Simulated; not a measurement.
## B2O (built on the sites of a database entry of Al2O): Grüneisen parameters

Wanted: mode Grüneisen parameters of B2O (built on the sites of a database entry of Al2O).

Method: DFT PBEsol, scalar-relativistic, plane waves, PAW.

This is a report of a sequence of runs, with most program output left out.

The structure was built from a prototype and need not be the compound's stable phase.

## Step 1: Set-up

It takes space group Fm-3m (No. 225, cubic). The conventional cell has a = 4.830 Å, b = 4.830 Å, c = 4.830 Å, α = 90.00°, β = 90.00°, γ = 90.00°. B has 4 O at 2.09 Å nearest. O has 8 B at 2.09 Å nearest. Farther neighbours and most contacts between anions are not listed.

## Step 2: The dispersion

The cell comes from relaxations at this level that are not shown. Stability and thermal properties need the whole zone. Linear response on a 4×4×4 q mesh gives force constants as far as a supercell of that size would.

Contents of input.yaml:

```yaml
crystal:
  lattice:
    - [0.0, 2.4148993545, 2.4148993545]
    - [2.4148993545, 0.0, 2.4148993545]
    - [2.4148993545, 2.4148993545, 0.0]
  atoms:
    - { symbol: B, position: [0.25, 0.25, 0.25] }
    - { symbol: B, position: [0.75, 0.75, 0.75] }
    - { symbol: O, position: [0.0, 0.0, 0.0] }
kpoints:
  mp_grid: { grid: [16, 16, 16] }
hamiltonian:
  xc: pbesol
scf:
  occupations: { method: methfessel_paxton, width: 0.15 }
output:
  eigenvalues: true
phonons:
  method: dfpt
  qmesh: [4, 4, 4]
  temperatures: { t_max: 1000, t_step: 50 }
  qpath:
    path:
      - [[0.0, 0.0, 0.0], [0.5, 0.0, 0.5], [0.625, 0.25, 0.625]]
      - [[0.375, 0.375, 0.75], [0.0, 0.0, 0.0], [0.5, 0.5, 0.5], [0.5, 0.25, 0.75], [0.5, 0.0, 0.5]]
    npoints: 10
```

On the command line:

```console
dft run input.yaml --threads 4 --pin off --max-ram 7168MiB --backend cpu --events-out ev --progress --plain --runs-dir out
```

Elapsed: 2.9 min, on 4 threads of Arm Neoverse V2, shared host; peak memory 2.9 GiB.

Numbers from this step:

```yaml
volume_per_atom: 9.389 Å³
gap_on_the_k_mesh: 0 eV
sum_rule_residual_before_enforcement: 3.22e-5 eV/Å²
lowest_frequency_on_the_path: -885.0 cm⁻¹
point_group: m-3m
highest_frequency_on_the_path_or_at_a_solved_wavevector: 0 cm⁻¹
highest_optical_mode_at_the_zone_centre_no_lo_to_term: -442.9 cm⁻¹
lowest_optical_zone_centre_mode: -581.2 cm⁻¹
lowest_mode_on_the_q_mesh_acoustic_modes_at_gamma_apart: -885.0 cm⁻¹
```

Frequencies (cm⁻¹) solved at each irreducible wavevector; negative means imaginary. Frequencies by wavevector, by row:

| q in reciprocal lattice units | star | mode 1 | mode 2 | mode 3 | mode 4 | mode 5 | mode 6 | mode 7 | mode 8 | mode 9 |
| --- | --- | --- | --- | --- | --- | --- | --- | --- | --- | --- |
| 0 0 0 | 1 | -581.2 | -581.2 | -581.2 | -442.9 | -442.9 | -442.9 | 0 | 0 | 0 |
| 0 0 0.25 | 8 | -676.1 | -612.3 | -612.3 | -420.7 | -409.4 | -409.4 | -271.6 | -271.6 | -217 |
| 0 0 -0.5 | 4 | -885 | -695.9 | -695.9 | -549.1 | -490.5 | -490.5 | -347.2 | -347.2 | -314 |
| 0 0.25 0.25 | 6 | -712.3 | -686.4 | -686.4 | -447.1 | -382.1 | -382.1 | -337.2 | -203.5 | -203.5 |
| 0 0.25 -0.5 | 24 | -845.3 | -719.4 | -708.3 | -524.2 | -462.4 | -423.9 | -400.1 | -327.4 | -250.4 |
| 0 0.25 -0.25 | 12 | -754.8 | -707.9 | -592 | -515.3 | -438.2 | -437.5 | -418 | -357.8 | -258.4 |
| 0 -0.5 -0.5 | 3 | -799.9 | -799.9 | -791.1 | -531.5 | -373.2 | -343.2 | -343.2 | -266.5 | -266.5 |
| 0.25 -0.5 -0.25 | 6 | -835 | -835 | -692.5 | -580.3 | -490.4 | -469.4 | -382.3 | -382.3 | -184.4 |

Symmetry leaves 8 wavevectors to solve. The lowest mode among them, the acoustic zeros apart, lies at q = (0, 0, -0.5) and is imaginary, 885.0i cm⁻¹, so the energy falls along it.

## Step 3: Relaxing at another volume, volume ratio 0.97

The volume is scaled by 0.97 and held; symmetry leaves nothing to relax, so this is a single point. The modes can then be followed against volume.

input.yaml, the sections that differ from step 2:

```yaml
crystal:
  lattice:
    - [0.0, 2.3905047639, 2.3905047639]
    - [2.3905047639, 0.0, 2.3905047639]
    - [2.3905047639, 2.3905047639, 0.0]
  atoms:
    - { symbol: B, position: [0.25, 0.25, 0.25] }
    - { symbol: B, position: [0.75, 0.75, 0.75] }
    - { symbol: O, position: [0.0, 0.0, 0.0] }
output:
  forces: true
  stress: true
  eigenvalues: true
# kpoints, hamiltonian, scf: as in step 2
# phonons: removed
```

Wall time 0.59 s (4 threads); peak memory 0.32 GiB; 1.9 s of CPU time.

This step gave:

- pressure: 2.246 GPa
- volume per atom: 9.107 Å³

The run ends at a pressure of 2.25 GPa.

## Step 4: Phonons at the other volume, volume ratio 0.97

The phonons are repeated at this volume on the same k and q meshes.

input.yaml, the sections that differ from step 3:

```yaml
output:
  eigenvalues: true
phonons:
  method: dfpt
  qmesh: [4, 4, 4]
  temperatures: { t_max: 1000, t_step: 50 }
  qpath:
    path:
      - [[0.0, 0.0, 0.0], [0.5, 0.0, 0.5], [0.625, 0.25, 0.625]]
      - [[0.375, 0.375, 0.75], [0.0, 0.0, 0.0], [0.5, 0.5, 0.5], [0.5, 0.25, 0.75], [0.5, 0.0, 0.5]]
    npoints: 10
# crystal, kpoints, hamiltonian, scf: as in step 3
```

Elapsed: 2.9 min, on 4 threads; peak memory 2.9 GiB.

This step gave:

```
sum-rule residual before enforcement                    : 3.05e-5 eV/Å²
lowest frequency on the path                            : -933.7 cm⁻¹
highest optical mode at the zone centre (no LO-TO term) : -474.6 cm⁻¹
lowest optical zone-centre mode                         : -616.4 cm⁻¹
lowest mode on the q mesh (acoustic modes at Γ apart)   : -933.7 cm⁻¹
```

Frequencies (cm⁻¹) solved at each irreducible wavevector; negative means imaginary. Frequencies by wavevector, by row:

| q in reciprocal lattice units | star | mode 1 | mode 2 | mode 3 | mode 4 | mode 5 | mode 6 | mode 7 | mode 8 | mode 9 |
| --- | --- | --- | --- | --- | --- | --- | --- | --- | --- | --- |
| 0 0 0 | 1 | -616.4 | -616.4 | -616.4 | -474.6 | -474.6 | -474.6 | 0 | 0 | 0 |
| 0 0 0.25 | 8 | -731.4 | -650.2 | -650.2 | -458.6 | -438.6 | -438.6 | -287 | -287 | -229.7 |
| 0 0 -0.5 | 4 | -933.7 | -743.3 | -743.3 | -589.6 | -523.1 | -523.1 | -373.2 | -373.2 | -341.6 |
| 0 0.25 0.25 | 6 | -765.6 | -731.3 | -731.3 | -489.2 | -411.4 | -411.4 | -364 | -213.1 | -213.1 |
| 0 0.25 -0.5 | 24 | -902.8 | -758.2 | -745.8 | -566.4 | -496.9 | -457.3 | -434.6 | -345.9 | -267.4 |
| 0 0.25 -0.25 | 12 | -801 | -749.3 | -632 | -555.9 | -472.1 | -464.9 | -447.4 | -384.8 | -275.9 |
| 0 -0.5 -0.5 | 3 | -855.6 | -845.9 | -845.9 | -574.9 | -401.2 | -381.6 | -381.6 | -282.9 | -282.9 |
| 0.25 -0.5 -0.25 | 6 | -881.9 | -881.9 | -728.9 | -630 | -527 | -507.4 | -407.9 | -407.9 | -189.7 |

The highest optical mode at the zone centre (no LO-TO term) is -474.6 cm⁻¹, -31.7 cm⁻¹ against the base run.

## Step 5: Relaxing at another volume, volume ratio 1.03

The volume is scaled by 1.03 and held; symmetry leaves nothing to relax, so this is a single point. The modes can then be followed against volume.

input.yaml, the sections that differ from step 4:

```yaml
crystal:
  lattice:
    - [0.0, 2.4388108042, 2.4388108042]
    - [2.4388108042, 0.0, 2.4388108042]
    - [2.4388108042, 2.4388108042, 0.0]
  atoms:
    - { symbol: B, position: [0.25, 0.25, 0.25] }
    - { symbol: B, position: [0.75, 0.75, 0.75] }
    - { symbol: O, position: [0.0, 0.0, 0.0] }
output:
  forces: true
  stress: true
  eigenvalues: true
# kpoints, hamiltonian, scf: as in step 4
# phonons: removed
```

The job ended after 0.59 s (4 threads; peak memory 0.33 GiB).

Numbers from this step:

| Quantity | Value |
| --- | --- |
| pressure | -2.074 GPa |
| volume per atom | 9.670 Å³ |

The run ends at a pressure of -2.07 GPa.

## Step 6: Phonons at the other volume, volume ratio 1.03

input.yaml, the sections that differ from step 5:

```yaml
output:
  eigenvalues: true
phonons:
  method: dfpt
  qmesh: [4, 4, 4]
  temperatures: { t_max: 1000, t_step: 50 }
  qpath:
    path:
      - [[0.0, 0.0, 0.0], [0.5, 0.0, 0.5], [0.625, 0.25, 0.625]]
      - [[0.375, 0.375, 0.75], [0.0, 0.0, 0.0], [0.5, 0.5, 0.5], [0.5, 0.25, 0.75], [0.5, 0.0, 0.5]]
    npoints: 10
# crystal, kpoints, hamiltonian, scf: as in step 5
```

Wall time 2.9 min (4 threads); peak memory 3 GiB.

Numbers from this step:

```
sum-rule residual before enforcement                    : 2.13e-5 eV/Å²
lowest frequency on the path                            : -834.0 cm⁻¹
highest optical mode at the zone centre (no LO-TO term) : -411.6 cm⁻¹
lowest optical zone-centre mode                         : -549.3 cm⁻¹
lowest mode on the q mesh (acoustic modes at Γ apart)   : -834.0 cm⁻¹
```

Frequencies (cm⁻¹) solved at each irreducible wavevector; negative means imaginary. Frequencies by wavevector, by row:

| q in reciprocal lattice units | star | mode 1 | mode 2 | mode 3 | mode 4 | mode 5 | mode 6 | mode 7 | mode 8 | mode 9 |
| --- | --- | --- | --- | --- | --- | --- | --- | --- | --- | --- |
| 0 0 0 | 1 | -549.3 | -549.3 | -549.3 | -411.6 | -411.6 | -411.6 | 0 | 0 | 0 |
| 0 0 0.25 | 8 | -623.5 | -577.1 | -577.1 | -387.6 | -383.4 | -383.4 | -257.2 | -257.2 | -203.9 |
| 0 0 -0.5 | 4 | -834 | -650.2 | -650.2 | -504 | -459 | -459 | -324 | -324 | -286.6 |
| 0 0.25 0.25 | 6 | -657.5 | -643.8 | -643.8 | -409 | -356.5 | -356.5 | -309.4 | -194.9 | -194.9 |
| 0 0.25 -0.5 | 24 | -790.2 | -681.9 | -672.8 | -484.1 | -429.2 | -394.3 | -369.2 | -310.1 | -235.1 |
| 0 0.25 -0.25 | 12 | -712.8 | -671 | -555 | -476.9 | -412 | -404 | -389.4 | -330.2 | -242.4 |
| 0 -0.5 -0.5 | 3 | -755.7 | -755.7 | -733.6 | -491 | -347.8 | -312.5 | -312.5 | -252.4 | -252.4 |
| 0.25 -0.5 -0.25 | 6 | -788 | -788 | -657.2 | -528.9 | -456.9 | -434.2 | -359.1 | -359.1 | -179.6 |

The highest optical mode at the zone centre (no LO-TO term) is -411.6 cm⁻¹, +31.3 cm⁻¹ against the base run.

## Step 7: Grüneisen parameters

The Grüneisen parameter of a mode is minus the logarithmic change of its frequency with volume, −d ln ω / d ln V; weighted by heat capacity it gives the expansion.

Numbers from this step:

```
bulk modulus : 72 GPa
```

The phonon branches at the labelled points (cm⁻¹):

| point | branch 1 | branch 2 | branch 3 | branch 4 | branch 5 | branch 6 | branch 7 | branch 8 | branch 9 |
| --- | --- | --- | --- | --- | --- | --- | --- | --- | --- |
| Γ | -581 | -581 | -581 | -443 | -443 | -443 | 0 | 0 | 0 |
| halfway | -712 | -686 | -686 | -447 | -382 | -382 | -337 | -204 | -204 |
| X | -800 | -800 | -791 | -532 | -373 | -343 | -343 | -266 | -266 |
| halfway | -802 | -793 | -787 | -544 | -420 | -376 | -367 | -290 | -228 |
| U | -808 | -786 | -740 | -564 | -470 | -416 | -413 | -342 | -214 |
| jump to K | -808 | -786 | -740 | -564 | -470 | -416 | -413 | -342 | -214 |
| halfway | -696 | -659 | -586 | -455 | -428 | -394 | -357 | -290 | -214 |
| Γ | -581 | -581 | -581 | -443 | -443 | -443 | 0 | 0 | 0 |
| halfway | -676 | -612 | -612 | -421 | -409 | -409 | -272 | -272 | -217 |
| L | -885 | -696 | -696 | -549 | -490 | -490 | -347 | -347 | -314 |
| halfway | -853 | -722 | -665 | -549 | -493 | -469 | -392 | -375 | -254 |
| W | -835 | -835 | -692 | -580 | -490 | -469 | -382 | -382 | -184 |
| halfway | -816 | -814 | -750 | -555 | -447 | -409 | -376 | -314 | -204 |
| X | -800 | -800 | -791 | -532 | -373 | -343 | -343 | -266 | -266 |

The same for volume x 0.97:

| point | branch 1 | branch 2 | branch 3 | branch 4 | branch 5 | branch 6 | branch 7 | branch 8 | branch 9 |
| --- | --- | --- | --- | --- | --- | --- | --- | --- | --- |
| Γ | -616 | -616 | -616 | -475 | -475 | -475 | 0 | 0 | 0 |
| X | -856 | -846 | -846 | -575 | -401 | -382 | -382 | -283 | -283 |
| U | -857 | -830 | -780 | -610 | -509 | -450 | -449 | -358 | -226 |
| K | -857 | -830 | -780 | -610 | -509 | -450 | -449 | -358 | -226 |
| Γ | -616 | -616 | -616 | -475 | -475 | -475 | 0 | 0 | 0 |
| L | -934 | -743 | -743 | -590 | -523 | -523 | -373 | -373 | -342 |
| W | -882 | -882 | -729 | -630 | -527 | -507 | -408 | -408 | -190 |
| X | -856 | -846 | -846 | -575 | -401 | -382 | -382 | -283 | -283 |

The same for volume x 1.03:

| point | branch 1 | branch 2 | branch 3 | branch 4 | branch 5 | branch 6 | branch 7 | branch 8 | branch 9 |
| --- | --- | --- | --- | --- | --- | --- | --- | --- | --- |
| Γ | -549 | -549 | -549 | -412 | -412 | -412 | 0 | 0 | 0 |
| X | -756 | -756 | -734 | -491 | -348 | -312 | -312 | -252 | -252 |
| U | -759 | -747 | -701 | -520 | -435 | -386 | -380 | -325 | -204 |
| K | -759 | -747 | -701 | -520 | -435 | -386 | -380 | -325 | -204 |
| Γ | -549 | -549 | -549 | -412 | -412 | -412 | 0 | 0 | 0 |
| L | -834 | -650 | -650 | -504 | -459 | -459 | -324 | -324 | -287 |
| W | -788 | -788 | -657 | -529 | -457 | -434 | -359 | -359 | -180 |
| X | -756 | -756 | -734 | -491 | -348 | -312 | -312 | -252 | -252 |

## Step 8: Outcome

```json
{
  "bulk modulus": "72 GPa"
}
```

In words: No expansion is given, because modes are imaginary at one volume or more. The highest optical mode at Γ goes from -475 to -412 cm⁻¹ as the cell grows, a Grüneisen parameter of 2.37. Branches are matched by rank, so values near crossings are rough. With no gap, or one that is small against the smearing, the frequencies hang on the k mesh and the smearing, most of all near Kohn anomalies. The starting cell was built on a prototype and not taken from a measurement, so the phase need not exist.

[Logs are printed without paths, hosts, clocks, repeated set-up lines and the standing remarks that a program may print on its own settings, such as how far it seeks lower states.]

[Hosts, paths, dates, database ids (printed as entryN), source tags and the programs' standing remarks are cut or masked in the printed files.]
